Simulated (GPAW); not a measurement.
```
! title: Near-edge structure at the N K edge of wurtzite (GaN)₁₋ₓ(AlN)ₓ at x = 0.875
! method: X-ray absorption from dipole matrix elements to empty bands, plane-wave PAW LDA (and 2 further levels or steps)
! program: GPAW 26.7.0
! settings of one run: absorber element N, edge K, core hole XCH, cutoff 500 eV, 3×3×3 k-mesh, smearing width 0.04 eV, charge keyword -1 e, hole distance 5.007 Å, k mesh spectrum 4×4×5, empty bands 88, core width tabulated 0.1163 eV
! cost: 6 runs, 4.6 min in all on 4 MPI ranks of INTEL XEON PLATINUM 8581C at 2.10GHz (Emerald Rapids), shared host (the runs of this entry)
! notes: The holes are only 5.0 Å apart, so the shape is probably not converged with cell size; no larger cell was run here. The mesh is coarse (0.29 Å⁻¹ between points), so small maxima may be mesh ripples.
! absorber and edge: N K, atom 2 of the ground-state input (counted from 1)
! surroundings: 4 Al at 1.89 Å (tetrahedral)
! highest intensity below 16 eV: 4.9 eV above the zero, height 2.31
! photon energy of the zero, with the added terms: 395.8 eV (raw 403.5 eV; LDA puts this hole about 4 eV below PBE, itself good to a few eV)
CELL_PARAMETERS angstrom
6.24325 0.00000 0.00000
0.00000 5.40681 0.00000
0.00000 0.00000 5.00737
ATOMIC_POSITIONS crystal
Al 0.00203 0.00153 0.00079
N 0.00069 0.33389 0.12077
Al 0.00239 0.33379 0.50029
N 0.00878 0.00479 0.62272
Al 0.25016 0.50087 0.00086
N 0.25004 0.83296 0.12098
Al 0.25072 0.83254 0.50009
N 0.25034 0.50164 0.62028
Al 0.49806 0.00161 0.00114
N 0.49965 0.33402 0.12114
Al 0.49825 0.33380 0.50071
N 0.49267 0.00471 0.62293
Al 0.75023 0.49773 0.00116
N 0.75003 0.83371 0.10605
Ga 0.75064 0.83353 0.50055
N 0.75032 0.48886 0.62269
```

[Logs are printed without paths, hosts, clocks, repeated set-up lines and the standing remarks that a program may print on its own settings, such as how far it seeks lower states.]

[Hosts, paths, dates, database ids (printed as entryN), source tags and the programs' standing remarks are cut or masked in the printed files.]

[Lists of maxima count a maximum above −3 eV only where it reaches 4 % of the highest in the window and stands out from its surroundings by 2 % of it (1.5 % where it reaches 55 %); shoulders and weaker maxima are passed over, and of the rest the first, up to two pre-edge ones and the few strongest are named.]
